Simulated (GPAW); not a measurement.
# Local fields in the sheet polarisability of Si2MoN4 (MoSi2N4-type monolayer)

What do local fields do to the response of Si2MoN4 (MoSi2N4-type monolayer)?

Program: GPAW 26.7.0. Level of theory: LDA and many-body steps on it, plane waves. Results are calculated unless marked as measured.

**1. Starting point**

The cell holds 7 atoms: 1 Mo, 4 N and 2 Si. Its edges and angles: a = 2.866 Å, b = 2.866 Å, c = 17.900 Å, α = 90.0°, β = 90.0°, γ = 120.0°. Vacuum lies along c.

Structure file:

```cif
data_structure
_symmetry_space_group_name_H-M 'P 1'
_symmetry_Int_Tables_number 1
_cell_length_a 2.8663
_cell_length_b 2.8663
_cell_length_c 17.9000
_cell_angle_alpha 90.000
_cell_angle_beta 90.000
_cell_angle_gamma 120.000
_cell_volume 127.36
loop_
_atom_site_label
_atom_site_type_symbol
_atom_site_fract_x
_atom_site_fract_y
_atom_site_fract_z
_atom_site_occupancy
Mo1 Mo 0.00000 0.00000 0.50000 1
N2 N 0.33333 0.66667 0.56844 1
N3 N 0.33333 0.66667 0.43156 1
Si4 Si 0.33333 0.66667 0.66539 1
Si5 Si 0.33333 0.66667 0.33461 1
N6 N 0.66667 0.33333 0.69371 1
N7 N 0.66667 0.33333 0.30629 1
```

The structure was relaxed with LDA. The runs that relaxed it are not among those shown.

**2. Empty states on the mesh, 15×15×1 mesh, 103 bands**

This step: GPAW 26.7.0; DFT, LDA, plane waves, PAW.

The sums over transitions need many empty states on a uniform mesh; this step solves for them.

run.py

```python
import json
import numpy as np
from gpaw.mpi import world
from gpaw import GPAW

calc = GPAW('gs.gpw').fixed_density(kpts={'size': (15, 15, 1), 'gamma': True},
    nbands=120,
    convergence={'bands': 103},
    txt='nscf.txt')
calc.write('full.gpw', mode='all')
res = {}
kpts = calc.get_ibz_k_points()
res['kpts'] = kpts
res['eigenvalues'] = [calc.get_eigenvalues(kpt=k) for k in range(len(kpts))]
res['n_electrons'] = calc.get_number_of_electrons()

if world.rank == 0:
    with open('result.json', 'w') as f:
        json.dump(res, f, default=lambda x: x.tolist())
```

Run with:

```sh
mpirun -n 16 gpaw python run.py
```

Numbers of over 12 decimals in the logs are rounded to 6 here.

Output:

```text
Diagonalizing LCAO Hamiltonian
Converting LCAO to pw mode
convergence criteria:
- Maximum integral of absolute [eigenst]ate change: 4e-08 eV^2 / valence electron
maximum number of iterations: 100

SCF iterations
|iter     |     time |      energy | eigst |  dens |
|iter:   1|  |             | +3.81 |       |
|iter:   2|  |             | +2.56 |       |
|iter:   3|  |             | +1.51 |       |
[...]
|iter:  12|  |             | -6.82 |       |
|iter:  13|  |             | -7.20 |       |
|iter:  14|  |             | -7.79c|       |
SCF steps: 14
  __  _  _
 | _ |_)|_||  |
 |__||  | ||/\| - 26.7.0

Input parameters:
  mode=PW(ecut=600.0),
  convergence={'bands': 103},
  gpts=array([ 18,  18, 105]),
  kpts=MonkhorstPack(size=(15, 15, 1), gamma=True),
  maxiter=100,
  nbands=120,
  occupations=Occupations(name='fermi-dirac', width=0.001, fixmagmom=False),
  parallel={},
  xc=XC(name='LDA')
# Writing to full.gpw (mode='all')
  [... matrices ...]

timing:  # [seconds]
  Total: 0.186  # ━━━━━━━━━━━━━━━━━━━━━━━━━━━━━━━━━━━━━━━━━━━━━━━━━━━━━━━━━━━
```

Elapsed: 44 s, on 16 MPI ranks of Arm Neoverse V2, shared host; peak memory 3.9 GiB.

This step gave:

```yaml
gap: 1.756 eV
k_of_the_valence_top: 0, 0, 0
k_of_the_conduction_bottom: 0.3333, 0.3333, 0
least_direct_gap: 2.161 eV
k_points_computed: 27
lowest_point_of_the_top_converged_band_above_the_valence_top: 36.46 eV
```

On this mesh the gap is 1.756 eV.

**3. RPA response**

The response function is computed on a frequency grid, with local fields up to the given cutoff.

This step: linear response, RPA, on LDA, plane waves, PAW.

run.py

```python
import json
import numpy as np
from gpaw.mpi import world
from gpaw.response.df import DielectricFunction

df = DielectricFunction('full.gpw',
    ecut=50,
    nbands=103,
    eta=0.2,
    frequencies={'type': 'nonlinear', 'domega0': 0.05, 'omega2': 10.0},
    intraband=False,
    truncation='2D',
    txt='df.txt')
res = {'optical': {}, 'eels': []}
for d in 'x':
    y0, y = df.get_polarizability(direction=d, xc='RPA', filename=None)
    res['optical'][d] = [y0.real, y0.imag, y.real, y.imag]
res['w'] = df.get_frequencies()
for q_c in [[0.0666666667, 0, 0], [0.2, 0, 0], [0.4666666667, 0, 0], [0.8, 0, 0], [1.2, 0, 0]]:
    res['eels'].append(df.get_eels_spectrum(q_c=q_c, xc='RPA', filename=None))

if world.rank == 0:
    with open('result.json', 'w') as f:
        json.dump(res, f, default=lambda x: x.tolist())
```

Run with:

```sh
mpirun -n 16 gpaw python run.py
```

Output:

```text
Using integrator: PointIntegrator
NonLinearFrequencyDescriptor(from 0.000 to 101.413 eV, 391 points)
Nonperiodic BCs:  [False False  True]
Using integrator: PointIntegrator
NonLinearFrequencyDescriptor(from 0.000 to 101.413 eV, 391 points)
Nonperiodic BCs:  [False False  True]

Calculating chi0 body with:
    Ground state adapter containing:
    Number of spins: 1
    Number of kpoints: 225
    Number of irreducible kpoints: 27
    Number of completely occupied states: 21
    Number of partially occupied states: 21
    Occupied states memory: 10.901184 M / cpu

    Linear response parametrization:
    q_c: [0.0, 0.0, 0.0]
    Number of frequency points: 391
    Planewave cutoff: 50.0
    Number of bands: 103
    Number of planewaves: 111
    Broadening (eta): 0.2
    comm.size: 16
    kncomm.size: 16
    blockcomm.size: 1

    Memory estimate of potentially large arrays:
        chi0_wGG: 73.509384 M / cpu
Integrating chi0 body.

Symmetries of q_c:
    Direct symmetries (Uq -> q): 12
    Indirect symmetries (TUq -> q): 12
In total 24 allowed symmetries.

  [... matrices ...]
27 groups of equivalent kpoints. 88.0% reduction.

Integral kind: spectral function

Calculating chi0 optical extensions with:
    Ground state adapter containing:
    Number of spins: 1
    Number of kpoints: 225
    Number of irreducible kpoints: 27
    Number of completely occupied states: 21
    Number of partially occupied states: 21
    Occupied states memory: 10.901184 M / cpu

    Linear response parametrization:
    Number of frequency points: 391
    Planewave cutoff: 50.0
    Number of bands: 103
    Number of planewaves: 111
    Broadening (eta): 0.2
Integrating chi0 head and wings.

Symmetries of q_c:
    Direct symmetries (Uq -> q): 12
    Indirect symmetries (TUq -> q): 12
In total 24 allowed symmetries.

  [... matrices ...]
27 groups of equivalent kpoints. 88.0% reduction.

Integral kind: spectral function wings

Calculating chi0 body with:
    Ground state adapter containing:
    Number of spins: 1
    Number of kpoints: 225
    Number of irreducible kpoints: 27
    Number of completely occupied states: 21
    Number of partially occupied states: 21
    Occupied states memory: 10.901184 M / cpu

    Linear response parametrization:
    q_c: [0.0666666667, 0.0, 0.0]
    Number of frequency points: 391
    Planewave cutoff: 50.0
    Number of bands: 103
    Number of planewaves: 109
    Broadening (eta): 0.2
    comm.size: 16
    kncomm.size: 16
    blockcomm.size: 1

    Memory estimate of potentially large arrays:
        chi0_wGG: 70.884262 M / cpu
Integrating chi0 body.

Symmetries of q_c:
    Direct symmetries (Uq -> q): 4
    Indirect symmetries (TUq -> q): 0
In total 4 allowed symmetries.

  [... matrices ...]
120 groups of equivalent kpoints. 46.666667% reduction.

Integral kind: spectral function

[... 4 further calls ...]
```

Run time: 73 s. Hardware: 16 MPI ranks; peak memory 8.2 GiB; 16 min of CPU time.

This step gave:

```
static polarisability of the sheet (Å) : 5.461
the same without local fields          : 5.719
```

The static value is 5.46.

The Im polarisability of the sheet has structure finer than the step of the table below, so its rows give means over 2 eV, whole bins alone (the curve runs from 0 to 39.8 eV). Peaks (eV: height): xx, no local fields 4.2: 6.50, 6.6: 6.36, 8.4: 5.39, 9.8: 5.50; xx, local fields 4.2: 7.09, 6.6: 5.99, 8.4: 5.02.

RPA, broadening 0.2 eV. Table of Im polarisability of the sheet by photon energy; means over each step:

```
photon energy (eV)  xx, no local fields (Å)  xx, local fields (Å)
                 2                     1.46                  1.26
                 4                     4.69                  4.83
                 6                     4.99                  4.87
                 8                     4.83                  4.48
                10                     4.45                  4.07
                12                     3.11                  2.79
                14                     2.15                  2.09
                16                     1.44                  1.35
                18                     1.29                  1.28
                20                    0.865                 0.880
                22                    0.486                 0.529
                24                    0.335                 0.372
                26                    0.282                 0.289
                28                    0.268                 0.255
                30                    0.237                 0.218
                32                    0.212                 0.178
                34                    0.185                 0.176
                36                    0.154                 0.154
                38                    0.500                 0.196
```

**4. RPA response, local-field cutoff (15×15×1 mesh, 103 bands, screening to 15 eV, broadening 0.2 eV)**

run.py, as its differences from that of step 3:

```diff
@@ -6,3 +6,3 @@
 df = DielectricFunction('full.gpw',
-    ecut=50,
+    ecut=15,
     nbands=103,
@@ -18,3 +18,3 @@
 res['w'] = df.get_frequencies()
-for q_c in [[0.0666666667, 0, 0], [0.2, 0, 0], [0.4666666667, 0, 0], [0.8, 0, 0], [1.2, 0, 0]]:
+for q_c in [[0.4666666667, 0, 0]]:
     res['eels'].append(df.get_eels_spectrum(q_c=q_c, xc='RPA', filename=None))
```

Run with:

```sh
mpirun -n 16 gpaw python run.py
```

Output:

```text
Using integrator: PointIntegrator
NonLinearFrequencyDescriptor(from 0.000 to 101.413 eV, 391 points)
Nonperiodic BCs:  [False False  True]
Using integrator: PointIntegrator
NonLinearFrequencyDescriptor(from 0.000 to 101.413 eV, 391 points)
Nonperiodic BCs:  [False False  True]

Calculating chi0 body with:
    Ground state adapter containing:
    Number of spins: 1
    Number of kpoints: 225
    Number of irreducible kpoints: 27
    Number of completely occupied states: 21
    Number of partially occupied states: 21
    Occupied states memory: 10.901184 M / cpu

    Linear response parametrization:
    q_c: [0.0, 0.0, 0.0]
    Number of frequency points: 391
    Planewave cutoff: 15.0
    Number of bands: 103
    Number of planewaves: 11
    Broadening (eta): 0.2
    comm.size: 16
    kncomm.size: 16
    blockcomm.size: 1

    Memory estimate of potentially large arrays:
        chi0_wGG: 0.721909 M / cpu
Integrating chi0 body.

Symmetries of q_c:
    Direct symmetries (Uq -> q): 12
    Indirect symmetries (TUq -> q): 12
In total 24 allowed symmetries.

  [... matrices ...]
27 groups of equivalent kpoints. 88.0% reduction.

Integral kind: spectral function

Calculating chi0 optical extensions with:
    Ground state adapter containing:
    Number of spins: 1
    Number of kpoints: 225
    Number of irreducible kpoints: 27
    Number of completely occupied states: 21
    Number of partially occupied states: 21
    Occupied states memory: 10.901184 M / cpu

    Linear response parametrization:
    Number of frequency points: 391
    Planewave cutoff: 15.0
    Number of bands: 103
    Number of planewaves: 11
    Broadening (eta): 0.2
Integrating chi0 head and wings.

Symmetries of q_c:
    Direct symmetries (Uq -> q): 12
    Indirect symmetries (TUq -> q): 12
In total 24 allowed symmetries.

  [... matrices ...]
27 groups of equivalent kpoints. 88.0% reduction.

Integral kind: spectral function wings

Calculating chi0 body with:
    Ground state adapter containing:
    Number of spins: 1
    Number of kpoints: 225
    Number of irreducible kpoints: 27
    Number of completely occupied states: 21
    Number of partially occupied states: 21
    Occupied states memory: 10.901184 M / cpu

    Linear response parametrization:
    q_c: [0.4666666667, 0.0, 0.0]
    Number of frequency points: 391
    Planewave cutoff: 15.0
    Number of bands: 103
    Number of planewaves: 18
    Broadening (eta): 0.2
    comm.size: 16
    kncomm.size: 16
    blockcomm.size: 1

    Memory estimate of potentially large arrays:
        chi0_wGG: 1.933044 M / cpu
Integrating chi0 body.

Symmetries of q_c:
    Direct symmetries (Uq -> q): 4
    Indirect symmetries (TUq -> q): 0
In total 4 allowed symmetries.

  [... matrices ...]
120 groups of equivalent kpoints. 46.666667% reduction.

Integral kind: spectral function
```

It took 21 s on 16 MPI ranks; peak memory 5.8 GiB; 4.3 min of CPU time.

Numbers from this step:

```yaml
static_polarisability_of_the_sheet_a: 5.719
the_same_without_local_fields: 5.719
```

The static value is 5.72.

**5. RPA response, fewer bands (15×15×1 mesh, 23 bands, screening to 50 eV, broadening 0.2 eV)**

run.py, as its differences from that of step 4:

```diff
@@ -6,4 +6,4 @@
 df = DielectricFunction('full.gpw',
-    ecut=15,
-    nbands=103,
+    ecut=50,
+    nbands=23,
     eta=0.2,
@@ -18,3 +18,3 @@
 res['w'] = df.get_frequencies()
-for q_c in [[0.4666666667, 0, 0]]:
+for q_c in []:
     res['eels'].append(df.get_eels_spectrum(q_c=q_c, xc='RPA', filename=None))
```

Run with:

```sh
mpirun -n 16 gpaw python run.py
```

Output:

```text
Using integrator: PointIntegrator
NonLinearFrequencyDescriptor(from 0.000 to 65.635 eV, 354 points)
Nonperiodic BCs:  [False False  True]
Using integrator: PointIntegrator
NonLinearFrequencyDescriptor(from 0.000 to 65.635 eV, 354 points)
Nonperiodic BCs:  [False False  True]

Calculating chi0 body with:
    Ground state adapter containing:
    Number of spins: 1
    Number of kpoints: 225
    Number of irreducible kpoints: 27
    Number of completely occupied states: 21
    Number of partially occupied states: 21
    Occupied states memory: 10.901184 M / cpu

    Linear response parametrization:
    q_c: [0.0, 0.0, 0.0]
    Number of frequency points: 354
    Planewave cutoff: 50.0
    Number of bands: 23
    Number of planewaves: 111
    Broadening (eta): 0.2
    comm.size: 16
    kncomm.size: 16
    blockcomm.size: 1

    Memory estimate of potentially large arrays:
        chi0_wGG: 66.553253 M / cpu
Integrating chi0 body.

Symmetries of q_c:
    Direct symmetries (Uq -> q): 12
    Indirect symmetries (TUq -> q): 12
In total 24 allowed symmetries.

  [... matrices ...]
27 groups of equivalent kpoints. 88.0% reduction.

Integral kind: spectral function

Calculating chi0 optical extensions with:
    Ground state adapter containing:
    Number of spins: 1
    Number of kpoints: 225
    Number of irreducible kpoints: 27
    Number of completely occupied states: 21
    Number of partially occupied states: 21
    Occupied states memory: 10.901184 M / cpu

    Linear response parametrization:
    Number of frequency points: 354
    Planewave cutoff: 50.0
    Number of bands: 23
    Number of planewaves: 111
    Broadening (eta): 0.2
Integrating chi0 head and wings.

Symmetries of q_c:
    Direct symmetries (Uq -> q): 12
    Indirect symmetries (TUq -> q): 12
In total 24 allowed symmetries.

  [... matrices ...]
27 groups of equivalent kpoints. 88.0% reduction.

Integral kind: spectral function wings
```

Elapsed: 6.1 s, on 16 MPI ranks; peak memory 7.1 GiB; 77 s of CPU time.

This step gave:

```
static polarisability of the sheet (Å) : 2.622
the same without local fields          : 2.760
```

**6. RPA response, scissors (15×15×1 mesh, 103 bands, screening to 50 eV, broadening 0.2 eV)**

run.py, as its differences from that of step 5:

```diff
@@ -7,3 +7,3 @@
     ecut=50,
-    nbands=23,
+    nbands=103,
     eta=0.2,
@@ -12,2 +12,3 @@
     truncation='2D',
+    eshift=1.0,
     txt='df.txt')
```

Run with:

```sh
mpirun -n 16 gpaw python run.py
```

Output:

```text
Using integrator: PointIntegrator
NonLinearFrequencyDescriptor(from 0.000 to 101.413 eV, 391 points)
Nonperiodic BCs:  [False False  True]
Using integrator: PointIntegrator
NonLinearFrequencyDescriptor(from 0.000 to 101.413 eV, 391 points)
Nonperiodic BCs:  [False False  True]

Calculating chi0 body with:
    Ground state adapter containing:
    Number of spins: 1
    Number of kpoints: 225
    Number of irreducible kpoints: 27
    Number of completely occupied states: 21
    Number of partially occupied states: 21
    Occupied states memory: 10.901184 M / cpu

[...]
Ground state adapter containing:
    Number of spins: 1
    Number of kpoints: 225
    Number of irreducible kpoints: 27
    Number of completely occupied states: 21
    Number of partially occupied states: 21
    Occupied states memory: 10.901184 M / cpu

    Linear response parametrization:
    Number of frequency points: 391
    Planewave cutoff: 50.0
    Number of bands: 103
    Number of planewaves: 111
    Broadening (eta): 0.2
Integrating chi0 head and wings.

Symmetries of q_c:
    Direct symmetries (Uq -> q): 12
    Indirect symmetries (TUq -> q): 12
In total 24 allowed symmetries.

  [... matrices ...]
27 groups of equivalent kpoints. 88.0% reduction.

Integral kind: spectral function wings
```

Elapsed: 12 s, on 16 MPI ranks; peak memory 8 GiB; 2.6 min of CPU time.

This step gave:

| Item | Value |
| --- | --- |
| static polarisability of the sheet (Å) | 4.640 |
| the same without local fields | 4.839 |

The static value is 4.64.

The Im polarisability of the sheet has structure finer than the step of the table below, so its rows give means over 1 eV, whole bins alone (the curve runs from 0 to 39.8 eV). Peaks (eV: height): xx, no local fields 5.2: 6.49, 7.6: 6.35, 9.4: 5.42, 10.8: 5.50; xx, local fields 5.2: 7.11, 7.6: 5.99, 9.4: 5.05.

RPA, broadening 0.2 eV. Im polarisability of the sheet against photon energy; means over each step:

```csv
photon energy (eV),"xx, no local fields (Å)","xx, local fields (Å)"
1,0.0593,0.0555
2,0.179,0.165
3,1.15,1.00
4,4.02,3.56
5,5.47,5.71
6,3.25,3.63
7,5.33,5.21
8,5.62,5.25
9,4.67,4.32
10,4.74,4.41
11,4.79,4.37
12,3.40,3.08
13,3.21,2.86
14,2.65,2.45
15,2.23,2.18
16,1.52,1.53
17,1.40,1.33
18,1.51,1.40
19,1.30,1.30
20,1.01,1.06
21,0.852,0.856
22,0.725,0.775
23,0.444,0.488
24,0.413,0.443
25,0.321,0.364
26,0.291,0.312
27,0.279,0.287
28,0.279,0.275
29,0.267,0.257
30,0.260,0.237
31,0.237,0.221
32,0.215,0.192
33,0.211,0.178
34,0.217,0.175
35,0.186,0.180
36,0.151,0.166
37,0.154,0.155
38,0.196,0.156
39,0.546,0.200
```

**7. RPA response, unknown integration mode (15×15×1 mesh, 103 bands, screening to 30 eV, broadening 0.2 eV)**

run.py, as its differences from that of step 6:

```diff
@@ -6,3 +6,3 @@
 df = DielectricFunction('full.gpw',
-    ecut=50,
+    ecut=30,
     nbands=103,
@@ -12,3 +12,3 @@
     truncation='2D',
-    eshift=1.0,
+    integrationmode='gaussian',
     txt='df.txt')
```

Run with:

```sh
mpirun -n 16 gpaw python run.py
```

Output:

```text

--- the script ended with ---
ValueError: Integration mode "gaussian" not implemented.
```

Run time: 13 s. Hardware: 16 MPI ranks; peak memory 2.6 GiB.

The run stopped with an error after 13 s.

The program's words: ValueError: Integration mode "gaussian" not implemented.

The fault put into this input: unknown integration mode.

**8. The runs together**

Times are wall times on 16 MPI ranks of Arm Neoverse V2, shared host, good to a factor of about two.

The polarisability of a sheet is α = (ε − 1) L / 4π, with L the height of the cell, and does not depend on L.

```
                                                                                              run  static polarisability (Å)  without local fields   time
                                                                                     RPA response                       5.46                  5.72   73 s
RPA response, local-field cutoff (15×15×1 mesh, 103 bands, screening to 15 eV, broadening 0.2 eV)                       5.72                  5.72   21 s
        RPA response, fewer bands (15×15×1 mesh, 23 bands, screening to 50 eV, broadening 0.2 eV)                       2.62                  2.76  6.1 s
          RPA response, scissors (15×15×1 mesh, 103 bands, screening to 50 eV, broadening 0.2 eV)                       4.64                  4.84   12 s
```

**9. Outcome**

| Property | Result |
| --- | --- |
| RPA response | static polarisability (Å) 5.46 |
| RPA response, local-field cutoff (15×15×1 mesh, 103 bands, screening to 15 eV, broadening 0.2 eV) | static polarisability (Å) 5.72 |
| RPA response, fewer bands (15×15×1 mesh, 23 bands, screening to 50 eV, broadening 0.2 eV) | static polarisability (Å) 2.62 |
| RPA response, scissors (15×15×1 mesh, 103 bands, screening to 50 eV, broadening 0.2 eV) | static polarisability (Å) 4.64 |

In words: In the optical limit the electronic static polarisability (Å) is 5.46, against 5.72 without local fields. RPA response, local-field cutoff (15×15×1 mesh, 103 bands, screening to 15 eV, broadening 0.2 eV): static polarisability (Å) = 5.72. RPA response, fewer bands (15×15×1 mesh, 23 bands, screening to 50 eV, broadening 0.2 eV): static polarisability (Å) = 2.62. RPA response, scissors (15×15×1 mesh, 103 bands, screening to 50 eV, broadening 0.2 eV): static polarisability (Å) = 4.64. ε(0) converges slowly with a Γ-centred mesh, and this one is not shown settled. Unless a shift is named, the levels are those of the density functional, and only a kernel with a long-range part can bind an exciton.

[Paths, hosts, dates, memory and timing lines, banners, echoed tables and standing remarks are left out of the program output.]

[Logs are printed without paths, hosts, clocks, repeated set-up lines and the standing remarks that a program may print on its own settings, such as how far it seeks lower states.]

[Runs of the session that timed out or met a known fault of the program may be left out.]

[Hosts, paths, dates, database ids (printed as entryN), source tags and the programs' standing remarks are cut or masked in the printed files.]
